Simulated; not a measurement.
# MoSSe/WS2 (heterobilayer): the gap up the ladder of methods

Which level of theory is worth its cost for the gap of MoSSe/WS2 (heterobilayer)?

Calculated with an electronic-structure code; density functionals, hybrids and G0W0, plane waves, PAW.

### 1. The structure

The cell holds 6 atoms: 1 Mo, 3 S, 1 Se and 1 W. Cell: a = 3.155 Å, b = 3.155 Å, c = 41.700 Å, α = 90.0°, β = 90.0°, γ = 120.0°. It derives from Mo1S1Se1. Regions: layer 1 (MoSSe), 3 atoms (1 Mo, 1 S and 1 Se); layer 2 (WS2), 3 atoms (1 W and 2 S). Vacuum lies along c.

The structure was relaxed with LDA. The runs that relaxed it are not among those shown. Spin-orbit coupling is left out unless a step names it. The Coulomb interaction is cut off across the vacuum.

### 2. LDA on the 9×9×1 mesh

The cheap functional maps the bands first; the places of the edges decide which points the dearer methods must see.

This step: DFT, LDA, plane waves, PAW; PAW set soft_1.

The input, input.yaml:

```yaml
crystal:
  lattice:
    - [3.1550065893, 0.0, 0.0]
    - [-1.5775032947, 2.7323158554, 0.0]
    - [0.0, 0.0, 41.7]
  atoms:
    - { symbol: Mo, position: [0.3333333333, 0.6666666667, 0.4301214285] }
    - { symbol: S, position: [0.6666666667, 0.3333333333, 0.4668163373] }
    - { symbol: Se, position: [0.6666666667, 0.3333333333, 0.3893680195] }
    - { symbol: W, position: [0.0, 0.0, 0.5734614976] }
    - { symbol: S, position: [0.3333333333, 0.6666666667, 0.6106319805] }
    - { symbol: S, position: [0.3333333333, 0.6666666667, 0.5362741724] }
  periodic: [true, true, false]
kpoints:
  mp_grid: { grid: [9, 9, 1] }
  band_path:
    path:
      - [0, 0, 0]
      - [0.5, 0, 0]
      - [0.3333333333333, 0.3333333333333, 0]
      - [0, 0, 0]
    npoints: 10
hamiltonian:
  xc: lda
  pseudopotentials: { kind: paw, paw: { folder: soft_1 }, xc_functional: pbe }
scf:
  occupations: { method: fermi_dirac, width: 0.02 }
  n_extra_bands: 6
output:
  eigenvalues: true
  forces: true
  stress: true
  write_density: true
  write_potential: true
  elf: true
  volumetric_format: npy
```

The run is started by

```sh
> dft run input.yaml --threads 2 --pin off --max-ram 92160MiB --backend cuda --events-out ev --progress --plain --runs-dir out --devices 1 --max-vram 13GiB
```

Numbers of over 12 decimals in the logs are rounded to 6 here.

The program printed:

```text
scf.n_extra_bands = 6 over 31 filled bands (N_el = 62.0): the run solves 37 bands
GPUs: using 1 of 1 available (devices: 1).
Engine: dft, x86_64-unknown-linux-gnu
Pseudopotentials: kind: paw
Pseudopotential: Mo, paw, valence charge 14, recommended cutoff 420 eV (normal), soft_1/Mo.paw
Pseudopotential: S, paw, valence charge 6, recommended cutoff 420 eV (normal), soft_1/S.paw
Pseudopotential: Se, paw, valence charge 16, recommended cutoff 420 eV (normal), soft_1/Se.paw
Pseudopotential: W, paw, valence charge 14, recommended cutoff 420 eV (normal), soft_1/W.paw
Functional definition: SPW92
  exchange = slater_x
  correlation = pw_c
device memory: the entry about to start is reckoned to put 4.2 GiB on a device that reports 56.9 GiB free (of which the cap on the GPU budget leaves the run 13.0 GiB)
GPU FFT provider: cuFFT
GPU libraries: cuBLAS 13.8.2, cuFFT 12.4.0, cuSOLVER 12.3.4
Crystal: 6 atoms, lattice volume = 359.474 Å³
Basis set: ecut = 420 eV, 6919 PW (Γ)
Bands: 37, of which v1, the nominal top of the filled ones, is band 31 counted from 1 (30 counted from 0)
Symmetry: 6 space group operations
Space group: P3m1 (ITA 156), of the structure as read, at distance tolerance 7.1e-5 Å
k-points: 12 of 81 (time reversal used)
Non-local potential: Mo, projectors of the file, l = 0: 3, l = 1: 2, l = 2: 2, l = 3: 1
Non-local potential: S, projectors of the file, l = 0: 2, l = 1: 2, l = 2: 1
Non-local potential: Se, projectors of the file, l = 0: 2, l = 1: 2, l = 2: 3, l = 3: 1
Non-local potential: W, projectors of the file, l = 0: 3, l = 1: 2, l = 2: 2, l = 3: 1
PAW form: soft (Blöchl's): semilocal exchange-correlation on the pseudo side does not see the compensation charge
PAW frozen core: Mo, regenerated for the run's functional, and the local potential with it (the file was generated under x = pbe(κ = 0.804, μ = 0.219515), c = pbe(β = 0.066725))
PAW frozen core: S, regenerated for the run's functional, and the local potential with it (the file was generated under x = pbe(κ = 0.804, μ = 0.219515), c = pbe(β = 0.066725))
PAW frozen core: Se, regenerated for the run's functional, and the local potential with it (the file was generated under x = pbe(κ = 0.804, μ = 0.219515), c = pbe(β = 0.066725))
PAW frozen core: W, regenerated for the run's functional, and the local potential with it (the file was generated under x = pbe(κ = 0.804, μ = 0.219515), c = pbe(β = 0.066725))
PAW one-centre angular grid: Mo, 590 points (default); XC on 64 Gauss nodes
PAW one-centre angular grid: S, 110 points (default); XC on 64 Gauss nodes
PAW one-centre angular grid: Se, 590 points (default); XC on 64 Gauss nodes
PAW one-centre angular grid: W, 590 points (default); XC on 64 Gauss nodes
Initial wavefunctions: pseudopotential atomic-orbital guess
GPU buffer pool allocated for 165888 grid points (all kernels)
GPU transforms: local potential and band sums: pruned to the plane-wave sphere, on 24×24×288
Functional: x = slater, c = lda
SCF iter   1: F=—  HF=-22972.307414 eV  |F-HF|=—  |Δ(HF+E_count)|=         —  Δρ=3.47e-2  dr2=6.03e0  ethr=3.10e-3  ⟨swp⟩=17.9  Hψ=3509  notcnv=0
preconditioner: auto → Resta (q_TF=auto, 2.036 Å⁻¹)  ε∞=2.9  [insulator: Δε(μ)=0.844 eV  Ē_g=8.617 eV  σ=0.020 eV  W_gap=1.00  n_scr=26 (ndim 8)  ℏωp=11.8 eV  f_vac=0.687  D(μ)=0.00/eV (n_scr^D=0)  ε∞_Penn≈2.9  vacuum switching on, ρ_ref=5.4e-3 e/Å³]
SCF iter   2: F=—  HF=-22971.197513 eV  |F-HF|=—  |Δ(HF+E_count)|=    1.11e0  Δρ=1.88e-2  dr2=4.17e0  ethr=3.10e-3  ⟨swp⟩=4.8  Hψ=1220  notcnv=0  defer=20
preconditioner: auto → LDOS  [metal: Δε(μ)=0.124 eV  Ē_g=7.954 eV  σ=0.020 eV  W_gap=0.50  n_scr=26 (ndim 8)  ℏωp=11.8 eV  f_vac=0.687  D(μ)=0.62/eV (n_scr^D=6)  β→1.0]
SCF iter   3: F=—  HF=-22970.816178 eV  |F-HF|=—  |Δ(HF+E_count)|=   3.81e-1  Δρ=8.64e-3  dr2=1.03e0  ethr=3.10e-3  ⟨swp⟩=5.2  Hψ=1100  notcnv=0  defer=18
SCF iter   4: F=—  HF=-22970.675281 eV  |F-HF|=—  |Δ(HF+E_count)|=   1.41e-1  Δρ=4.84e-3  dr2=3.59e-1  ethr=1.67e-3  ⟨swp⟩=4.1  Hψ=864  notcnv=0  defer=17
SCF iter   5: F=—  HF=-22970.646775 eV  |F-HF|=—  |Δ(HF+E_count)|=   2.85e-2  Δρ=2.30e-3  dr2=1.72e-1  ethr=5.80e-4  ⟨swp⟩=4.8  Hψ=933  notcnv=0  defer=16
SCF iter   6: F=—  HF=-22970.638787 eV  |F-HF|=—  |Δ(HF+E_count)|=   7.99e-3  Δρ=2.08e-3  dr2=5.19e-2  ethr=2.77e-4  ⟨swp⟩=4.3  Hψ=729  notcnv=0  defer=16
SCF iter   7: F=—  HF=-22970.632792 eV  |F-HF|=—  |Δ(HF+E_count)|=   6.00e-3  Δρ=9.99e-4  dr2=1.20e-2  ethr=8.37e-5  ⟨swp⟩=2.9  Hψ=689  notcnv=0  defer=16
SCF iter   8: F=—  HF=-22970.631609 eV  |F-HF|=—  |Δ(HF+E_count)|=   1.18e-3  Δρ=3.80e-4  dr2=2.75e-3  ethr=1.94e-5  ⟨swp⟩=3.8  Hψ=866  notcnv=0  defer=16
SCF iter   9: F=—  HF=-22970.631405 eV  |F-HF|=—  |Δ(HF+E_count)|=   2.04e-4  Δρ=1.65e-4  dr2=6.02e-5  ethr=4.44e-6  ⟨swp⟩=2.8  Hψ=732  notcnv=0  defer=16
SCF iter  10: F=—  HF=-22970.631592 eV  |F-HF|=—  |Δ(HF+E_count)|=   1.87e-4  Δρ=7.70e-5  dr2=2.60e-5  ethr=9.70e-8  ⟨swp⟩=3.9  Hψ=1077  notcnv=0  defer=16
SCF iter  11: F=—  HF=-22970.631598 eV  |F-HF|=—  |Δ(HF+E_count)|=   5.78e-6  Δρ=2.73e-5  dr2=5.90e-6  ethr=4.20e-8  ⟨swp⟩=2.8  Hψ=741  notcnv=0  defer=16
SCF iter  12: F=—  HF=-22970.631599 eV  |F-HF|=—  |Δ(HF+E_count)|=   1.05e-6  Δρ=6.95e-6  dr2=1.87e-7  ethr=9.52e-9  ⟨swp⟩=2.9  Hψ=774  notcnv=0  defer=16
SCF iter  13: F=-22970.631599 eV  HF=-22970.631599 eV  |F-HF|=5.91e-8  |Δ(HF+E_count)|=   2.37e-7  Δρ=3.57e-6  dr2=1.00e-7  ethr=1.61e-10  ⟨swp⟩=30.2  Hψ=5959  notcnv=0
SCF 1 converged in 13 iterations: F = -22970.631599 eV  dr2 = 1.00e-7
[...]
device memory: the entry about to start is reckoned to put 2.8 GiB on a device that reports 57.3 GiB free (of which the cap on the GPU budget leaves the run 13.0 GiB)
NSCF: frozen V_eff on 31 k-points
WARN: The output density's exchange-correlation potential varies sharply where the density is thin. Do not read a vacuum level from v_tot or v_xc, or from such a field of the output density. On a cell that repeats whose density bears no net charge and no dipole along the vacuum's axis use v_es (v_loc + v_h of the components); under efield.dipole_correction with no amplitude use v_es + v_field, which holds any externa [...]
SCF converged after 13 iterations
Free energy (F): -22970.631599 eV
Harris-Foulkes:  -22970.631599 eV  (|F-HF|=5.91e-8)
Internal energy: -22970.631599 eV  (E = F + TS)
E sigma→0 (E₀):  -22970.631599 eV
Fermi energy:    -4.624145 eV
--- Per-component energies (eV) ---
  E_band       = -1726.651442
  E_kinetic    = 1281.255177
  E_local      = -268238.534892  (includes V_loc(G=0)·N_el)
  E_nonlocal   = -109.341319
  E_hartree    = 133344.942692
  E_xc         = -793.557816
  E_vxc        = -794.325347  (∫ρ·V_xc dr)
  E_paw        = -15200.971367  (= ΣΔE_a)
  E_vpaw       = -555.554859  (= ΣTr[D̂ρ^β])
  E_aug_tail   = -0.000172  (compensation charges beyond the density's cutoff)
  E_ewald      = 126742.143080
  E_core_change = 3.433018  (= ΣΔE_core)
  E_smearing   = -0.000000  (= −TS)
  E_closure    = 0.000000  (closes the sum)
  Σ components = -22970.631599   (vs F -22970.631599, Δ=0.00e0)
--- Forces (eV/Å), atoms counted from 1 ---
  atom   1  Mo     0.00000000    -0.00000000     0.00342711
  atom   2  S     -0.00000000     0.00000000    -0.00107445
  atom   3  Se     0.00000000     0.00000000    -0.00258035
  atom   4  W      0.00000000    -0.00000000     0.00028433
  atom   5  S      0.00000000     0.00000000     0.00110618
  atom   6  S      0.00000000     0.00000000    -0.00100594
  max |Σ_I F_I| component: 1.57e-4 eV/Å
--- 2D stress c σ (N/m, compression-positive) ---
        0.003842       0.000000       0.000000
        0.000000       0.003842       0.000000
        0.000000       0.000000       0.000000
  P = ½ c Tr σ = 0.0038 N/m
--- Band table (eV; the first three rows and the last of 12) ---
  k-point 0: bands = [... 27 lower, -6.9652, -6.9652, -6.1172, -5.0730, -2.8376, -2.8376, -2.6204, -2.6204, ... 2 higher]
  k-point 1: bands = [... 27 lower, -7.0065, -6.8615, -6.1220, -5.3797, -3.1884, -3.0328, -2.8130, -2.7961, ... 2 higher]
  k-point 2: bands = [... 27 lower, -7.2961, -7.0095, -6.4792, -6.2099, -3.9102, -3.2521, -3.2483, -2.8952, ... 2 higher]
  k-point 11: bands = [... 27 lower, -8.1278, -7.8548, -5.8769, -5.5954, -4.0177, -3.7533, -3.1438, -2.5398, ... 2 higher]
```

The job ended after 7.7 s (1 × NVIDIA H100 80GB HBM3 (shared by 6 runs) with 2 threads of AMD EPYC 7R13 (Zen 3), shared host; peak memory 1.1 GiB; 10 s of CPU time).

This step gave:

```yaml
filled_bands: 31
gap: 0.8764 eV
valence_top_at: Γ
conduction_bottom_at: k = (0.167, 0.167, 0.000)
least_direct_gap: 1.578 eV
cell_height: 41.7 Å
thickness_between_outer_atoms: 9.227 Å
ionisation_potential_top_face: 5.463 eV
electron_affinity_top_face: 4.587 eV
```

The gap is indirect, with the least direct gap 0.70 eV higher.

### 3. LDA+SOC on the 9×9×1 mesh

Spin-orbit coupling can split or shift the edges; a non-collinear run measures by how much.

This step: DFT, LDA with spin-orbit coupling, plane waves, PAW; PAW set soft_1.

Edit input.yaml of step 2 so:

```diff
@@ -17,13 +17,16 @@
     path:
-      - [0, 0, 0]
-      - [0.5, 0, 0]
-      - [0.3333333333333, 0.3333333333333, 0]
-      - [0, 0, 0]
-    npoints: 10
+      - [0.0, 0.0, 0.0]
+      - [0.5, 0.0, 0.0]
+      - [0.3333333333, 0.3333333333, 0.0]
+      - [0.1666666667, 0.1666666667, 0.0]
+    npoints: 1
 hamiltonian:
   xc: lda
-  pseudopotentials: { kind: paw, paw: { folder: soft_1 }, xc_functional: pbe }
+  pseudopotentials: { kind: paw_fr, paw: { folder: soft_1 }, xc_functional: pbe }
 scf:
   occupations: { method: fermi_dirac, width: 0.02 }
-  n_extra_bands: 6
+  n_extra_bands: 12
+magnetization:
+  noncollinear: true
+  spin_orbit: true
 output:
@@ -32,5 +35 @@
   stress: true
-  write_density: true
-  write_potential: true
-  elf: true
-  volumetric_format: npy
```

The program printed:

```text
[...]
GPUs: using 1 of 1 available (devices: 1).
[...]
non-collinear run that drives no moment, with spin-orbit: no starting moment large enough to seed its density (crystal.atoms[].spin), no starting occupations that ask for one, no magnetisation constraint and no magnetic field, so the semilocal B_xc is pinned to zero
[...]
GPU FFT provider: cuFFT
GPU libraries: cuBLAS 13.8.2, cuFFT 12.4.0, cuSOLVER 12.3.4
Crystal: 6 atoms, lattice volume = 359.474 Å³
Basis set: ecut = 420 eV, 6919 PW (Γ)
Bands: 74, of which v1, the nominal top of the filled ones, is band 62 counted from 1 (61 counted from 0)
Symmetry: 6 space group operations + 6 with time reversal
[...]
k-points: 12 of 81 (time reversal used)
Projection manifold: j_resolved (fully-relativistic pseudo-atomic orbitals)
[...]
atom   2  S     -0.00000000     0.00000000     0.00011203
  atom   3  Se    -0.00000000     0.00000000    -0.00754934
  atom   4  W      0.00000000    -0.00000000    -0.00008846
  atom   5  S     -0.00000000     0.00000000     0.00170426
  atom   6  S      0.00000000     0.00000000    -0.00124389
  max |Σ_I F_I| component: 1.75e-4 eV/Å
--- 2D stress c σ (N/m, compression-positive) ---
       -0.013918       0.000000       0.000000
        0.000000      -0.013918       0.000000
        0.000000       0.000000       0.000000
  P = ½ c Tr σ = -0.0139 N/m
--- Band table (eV; the first three rows and the last of 12) ---
  k-point 0: bands = [... 58 lower, -6.0948, -6.0948, -5.0581, -5.0581, -2.8860, -2.8860, -2.8010, -2.8010, ... 8 higher]
  k-point 1: bands = [... 58 lower, -6.1302, -6.0841, -5.3704, -5.3628, -3.2091, -3.1967, -3.0471, -3.0359, ... 8 higher]
  k-point 2: bands = [... 58 lower, -6.4837, -6.4572, -6.1972, -6.1869, -3.9252, -3.8908, -3.3049, -3.2932, ... 8 higher]
  k-point 11: bands = [... 58 lower, -5.9555, -5.7977, -5.7902, -5.3710, -4.0247, -4.0115, -3.7851, -3.7546, ... 8 higher]
[key lines of the parts left out:]
SCF converged after 14 iterations
Magnetization: |M| = 0.0000 μB,  M = (+0.0000, +0.0000, +0.0000) μB
Free energy (F): -22995.564769 eV
Fermi energy:    -4.617785 eV
```

Elapsed: 12 s, on 1 × NVIDIA H100 80GB HBM3 (shared by 6 runs) with 2 threads; peak memory 1.2 GiB; 16 s of CPU time.

This step gave:

```
gap                             : 0.8556 eV
valence top at                  : Γ
conduction bottom at            : k = (0.167, 0.167, 0.000)
least direct gap                : 1.346 eV
cell height                     : 41.7 Å
thickness between outer atoms   : 9.227 Å
ionisation potential (top face) : 5.450 eV
electron affinity (top face)    : 4.594 eV
```

The gap stands −0.02 eV against LDA.

### 4. HSE06 on the 9×9×1 mesh

The screened hybrid is the usual rung above semilocal functionals: a quarter of exact exchange, cut off beyond a few ångström.

This step: DFT, HSE06, plane waves, PAW; PAW set soft_1.

input.yaml, the sections that differ from step 3:

```yaml
hamiltonian:
  xc: hse06
  pseudopotentials: { kind: paw, paw: { folder: soft_1 } }
scf:
  occupations: { method: fixed }
  n_extra_bands: 6
output:
  eigenvalues: true
  write_density: true
  write_potential: true
  elf: true
  volumetric_format: npy
# crystal, kpoints: as in step 3
# magnetization: removed
```

The program printed:

```text
[...]
GPUs: using 1 of 1 available (devices: 1).
[...]
davidson cushion auto → on  (no smearing: the cushion is to keep the highest requested band from converging to the state above it; pin scf.eigensolver.cushion to override)
[...]
GPU FFT provider: cuFFT
GPU libraries: cuBLAS 13.8.2, cuFFT 12.4.0, cuSOLVER 12.3.4
Crystal: 6 atoms, lattice volume = 359.474 Å³
Basis set: ecut = 420 eV, 6919 PW (Γ)
[...]
k-point 0: bands = [... 27 lower, -7.2773, -7.2773, -6.3317, -5.2235, -2.2840, -2.2840, -2.0101, -2.0101, ... 2 higher]
  k-point 1: bands = [... 27 lower, -7.4114, -7.2330, -6.3667, -5.5638, -2.6539, -2.4741, -2.2834, -2.2131, ... 2 higher]
  k-point 2: bands = [... 27 lower, -7.7062, -7.4595, -6.7890, -6.4627, -3.4362, -2.7745, -2.6991, -2.3635, ... 2 higher]
  k-point 11: bands = [... 27 lower, -8.7110, -8.4626, -6.0321, -5.7029, -3.6658, -3.3574, -2.5464, -1.8887, ... 2 higher]
  the weakly bound empty levels are not read free of the cell's end (exact_exchange)
[key lines of the parts left out:]
Free energy (F): -23527.914452 eV
Fermi energy:    -5.223499 eV
```

Wall time 64 s (1 × NVIDIA H100 80GB HBM3 (shared by 6 runs) with 2 threads); peak memory 2.1 GiB.

Numbers from this step:

```
gap                             : 1.459 eV
valence top at                  : Γ
conduction bottom at            : k = (0.167, 0.167, 0.000)
least direct gap                : 2.037 eV
ionisation potential (top face) : 5.647 eV
electron affinity (top face)    : 4.187 eV
```

The gap stands +0.58 eV against LDA.

### 5. G0W0@LDA, 9×9×1 mesh, 530 empty bands, screening to 75 eV, PAW set soft_1 files

G0W0 replaces the xc potential by the self-energy, built once from these orbitals. Only a window of levels is corrected, while the sums run over the empty bands that the input names. This step takes PAW set soft_1 files.

This step: G0W0 on LDA, plane waves, PAW; PAW set soft_1.

The input, input.yaml:

```yaml
crystal:
  lattice:
    - [3.1550065893, 0.0, 0.0]
    - [-1.5775032947, 2.7323158554, 0.0]
    - [0.0, 0.0, 41.7]
  atoms:
    - { symbol: Mo, position: [0.3333333333, 0.6666666667, 0.4301214285] }
    - { symbol: S, position: [0.6666666667, 0.3333333333, 0.4668163373] }
    - { symbol: Se, position: [0.6666666667, 0.3333333333, 0.3893680195] }
    - { symbol: W, position: [0.0, 0.0, 0.5734614976] }
    - { symbol: S, position: [0.3333333333, 0.6666666667, 0.6106319805] }
    - { symbol: S, position: [0.3333333333, 0.6666666667, 0.5362741724] }
  periodic: [true, true, false]
kpoints:
  mp_grid: { grid: [9, 9, 1] }
hamiltonian:
  xc: lda
  pseudopotentials: { kind: paw, paw: { folder: soft_1 }, xc_functional: pbe }
scf:
  occupations: { method: fixed }
  convergence: { dr2_threshold: 1.0e-10 }
gw:
  n_empty_bands: 530
  ecut_chi: 75.0
  qp_bands: [v2, c2]
  qp_kpoints: band_edges
  screening: { model: contour_deformation }
```

The program printed:

```text
GPUs: using 1 of 1 available (devices: 1).
[...]
GPU FFT provider: cuFFT
GPU libraries: cuBLAS 13.8.2, cuFFT 12.4.0, cuSOLVER 12.3.4
Crystal: 6 atoms, lattice volume = 359.474 Å³
Basis set: ecut = 420 eV, 6919 PW (Γ)
Bands: 38, of which v1, the nominal top of the filled ones, is band 31 counted from 1 (30 counted from 0)
[... 1 set-up line as in the run before ...]
[...]
k-points: 12 of 81 (time reversal used)
[...]
4    33     -3.2676   -14.7180    -4.5186   -20.0950  0.7182    -2.3836    -2.4091  root *
[...]
11    30     -5.8766   -19.0368     0.4769   -18.8459  0.7340    -5.5917    -5.5905  root
    11    31     -5.5952   -18.9231     0.4686   -18.6179  0.7487    -5.4322    -5.4318  root
    11    32     -4.0174   -16.0638    -3.8343   -20.7874  0.7292    -3.1079    -3.1282  root
    11    33     -3.7532   -15.8112    -3.5627   -20.2031  0.7499    -2.9101    -2.9241  root
[key lines of the parts left out:]
SCF converged after 18 iterations
Free energy (F): -22970.631599 eV
Fermi energy:    -5.072855 eV
```

Run time: 1.8 min. Hardware: 1 × NVIDIA H100 80GB HBM3 (shared by 6 runs) with 2 threads; peak memory 2.8 GiB.

Numbers from this step:

```yaml
bands_summed: 561
plane_waves_in_the_screening_matrix: 515
g0w0_gap_on_the_mesh: 1.572 eV
k_of_the_valence_top: 0, 0, 0
k_of_the_conduction_bottom: 0.1111, 0.2222, 0
starting_gap_on_the_mesh: 0.9476 eV
least_direct_g0w0_gap_on_the_computed_points: 2.304 eV
```

The gap on the mesh goes from 0.95 eV to 1.57 eV, a correction of +0.62 eV. Between the two edge states, bare exchange in place of the xc potential would open the gap by 4.96 eV, and correlation takes back 4.34 eV. The start differs from the 0.88 eV found before because this mesh misses an edge.

### 6. Gap and cost by level

Times are wall times on 1 × NVIDIA H100 80GB HBM3 (shared by 6 runs) with 2 threads of AMD EPYC 7R13 (Zen 3), shared host, good to a factor of about two. G0W0 rows are gaps on the mesh, lowered by the amount that the mesh misses the start's edges, a rough step that assumes the same correction there, and left as they are where G0W0 moved an edge. Each GW time includes its own self-consistent start, and the row with a band path holds that path's cost.

```
   level   mesh  empty bands, cutoff  gap (eV)  least direct gap (eV)     time
     LDA  9×9×1                    -      0.88                   1.58    7.7 s
 LDA+SOC  9×9×1                    -      0.86                   1.35     12 s
   HSE06  9×9×1                    -      1.46                   2.04     64 s
G0W0@LDA  9×9×1           530, 75 eV      1.50                      -  1.8 min
```

### 7. Outcome

| Item | Value |
| --- | --- |
| LDA | 0.88 eV |
| LDA+SOC | 0.86 eV |
| HSE06 | 1.46 eV |
| G0W0@LDA | 1.50 eV (561 bands) |
| how G0W0 is read | gap on the mesh, lowered by the amount that the mesh misses the start's edges, a rough step that assumes the same correction there |
| known limits | not at the basis limit; coarse mesh for a sheet; no spin-orbit coupling |

In words: The lowest rung within 0.25 eV of G0W0@LDA is HSE06 (1.46 eV). Of the functionals, HSE06 lies nearest G0W0@LDA (−0.04 eV). Spin-orbit coupling changes the LDA gap by −0.02 eV; only rows marked SOC hold it. Bands and cutoff are finite, so the gap is not at the basis limit. The miss can reach some tenths of an eV and take either sign; the mesh is an error of its own. The mesh in the plane is coarse for a sheet; gap and any exciton binding can still move on denser ones.

[Paths, hosts, dates, memory and timing lines, banners, echoed tables and standing remarks are left out of the program output.]

[Logs are printed without paths, hosts, clocks, repeated set-up lines and the standing remarks that a program may print on its own settings, such as how far it seeks lower states.]

[Runs of the session that timed out or met a known fault of the program may be left out.]

[Cells called generated may have been cut or substituted from an entry of the Crystallography Open Database or the Materials Project.]

[Hosts, paths, dates, database ids (printed as entryN), source tags and the programs' standing remarks are cut or masked in the printed files.]
